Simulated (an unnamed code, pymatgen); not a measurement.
**What cell gives these lines?**

The list is the powder pattern of one crystalline phase, taken with Mo Kα (mean) X-rays, λ = 0.71073 Å. It contains Sc and Na. Its calculated density is 1.48 g/cm³.

The pattern is calculated, not measured: kinematic powder X-ray diffraction, neutral independent atoms without anomalous dispersion, Lorentz-polarisation factor of an unpolarised beam without monochromator (pymatgen; no thermal factor). Listed are lines of intensity 2 or more between 1° and 30°.

| 2θ (°) | I |
| --- | --- |
| 6.587 | 5.3 |
| 9.648 | 8.8 |
| 11.422 | 4.2 |
| 13.196 | 23.2 |
| 14.111 | 26.1 |
| 14.972 | 100.0 |
| 18.191 | 2.2 |
| 18.871 | 3.5 |
| 19.366 | 16.1 |
| 22.959 | 19.1 |
| 25.082 | 21.6 |
| 26.571 | 3.0 |
| 27.050 | 22.3 |
| 27.521 | 15.8 |
| 28.442 | 3.1 |

Q: What are the crystal system, the lattice parameters and the possible space groups?

The lines index on hexagonal axes, where 1/d² = 4(h² + hk + k²)/(3a²) + l²/c². Least squares over the listed lines gives 4/(3a²) = 0.026136 and 1/c² = 0.029868 Å⁻².

```
2θ (°)  1/d² obs  hkl  1/d² calc
 6.587   0.02614  100    0.02614
 9.648   0.05600  101    0.05600
11.422   0.07841  110    0.07841
13.196   0.10455  200    0.10454
14.111   0.11947  002    0.11947
14.972   0.13441  201    0.13441
18.191   0.19788  112    0.19788
18.871   0.21282  211    0.21282
19.366   0.22402  202    0.22402
22.959   0.31364  220    0.31363
25.082   0.37336  203    0.37336
26.571   0.41818  400    0.41818
27.050   0.43311  222    0.43311
27.521   0.44803  401    0.44805
28.442   0.47789  004    0.47789
```

Cell: a = 7.1425 Å, c = 5.7862 Å; volume 255.6 Å³.

In the true structure no condition holds for general hkl: the lattice is primitive. Further conditions: hhl: l=2n (conditions on zones mark glide planes, those on rows screw axes). Absences alone leave P31c, P-31c, P6_3mc, P-62c and P6_3/mmc; intensities must choose among them.

The cell's mass is ρV/1.6605 = 228 u, which 2 × Na3Sc (113.93 u each) matches.

The pattern was computed from this structure, Na3Sc, P6_3/mmc (no. 194):

```
site  atom       x       y    z
  2d    Sc     1/3     2/3  3/4
  6h    Na  0.8307  0.6614  3/4
```

A made-up structure: cell and coordinates come from a PBE relaxation of a made-up starting structure.

Wall times of the underlying runs (Na3Sc), all on 4 threads of Intel Xeon Platinum 8488C (Sapphire Rapids), shared host:

| program | run | level | atoms | k-mesh | cutoff | wall time |
| --- | --- | --- | --- | --- | --- | --- |
| pymatgen | X-ray powder pattern | – | – | – | – | 1.5 s |
| unnamed code | cell relaxation | PBE | 8 | 5×5×5 | 420 eV | 10 s |

[Logs are printed without paths, hosts, clocks, repeated set-up lines and the standing remarks that a program may print on its own settings, such as how far it seeks lower states.]

[A formula made up here can match a known compound.]
